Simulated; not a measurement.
Entries from a set of simulations; values are calculated unless marked as measured.

```
! title: Quasiparticle gap of MoSeS (2H monolayer (Janus))
! method: G0W0 on HSE06, plane waves, PAW (and 1 further level or step)
! program: unnamed code
! settings of one run: cutoff 420 eV, 9×9×1 k-mesh, default PAW, empty bands 331, screening cutoff 66 eV, screening contour deformation, QP bands (v2, c2), PAW set soft 2
! cost: 2 runs, 2.1 min in all on 1 × NVIDIA H100 80GB HBM3 (shared by 6 runs) with 3 threads of AMD EPYC 7R13 (Zen 3), shared host (the runs of this entry)
! notes: In doubt: masses and optical values from hybrid runs of this build are listed as unsure (in some of the runs), which bears on the screening that GW takes from such a start. Values taken over the cell’s volume include its vacuum. The structure was relaxed with PBE. Limits: coarse mesh for a sheet; no spin-orbit coupling. Bands and cutoff are finite, so the gap is not at the basis limit. The miss can reach some tenths of an eV and take either sign; the mesh is an error of its own. The mesh in the plane is coarse for a sheet; gap and any exciton binding can still move on denser ones.
! HSE06 gap: 2.01 eV, direct
! G0W0 gap on the mesh: 2.47 eV, from k = (0.333, 0.333, 0.000) to k = (0.333, 0.333, 0.000)
! GW settings: 9×9×1 mesh, 331 empty bands, screening to 66 eV
! known limits: not at the basis limit; coarse mesh for a sheet; no spin-orbit coupling
CELL_PARAMETERS angstrom
3.25164 0.00000 0.00000
-1.62582 2.81600 0.00000
0.00000 0.00000 29.70000
ATOMIC_POSITIONS crystal
Mo 0.33333 0.66667 0.50296
S 0.66667 0.33333 0.55439
Se 0.66667 0.33333 0.44561
```

[Paths, hosts, dates, memory and timing lines, banners, echoed tables and standing remarks are left out of the program output.]

[Logs are printed without paths, hosts, clocks, repeated set-up lines and the standing remarks that a program may print on its own settings, such as how far it seeks lower states.]

[Runs of the session that timed out or met a known fault of the program may be left out.]

[Cells called generated may have been cut or substituted from an entry of the Crystallography Open Database or the Materials Project.]

[Hosts, paths, dates, database ids (printed as entryN), source tags and the programs' standing remarks are cut or masked in the printed files.]
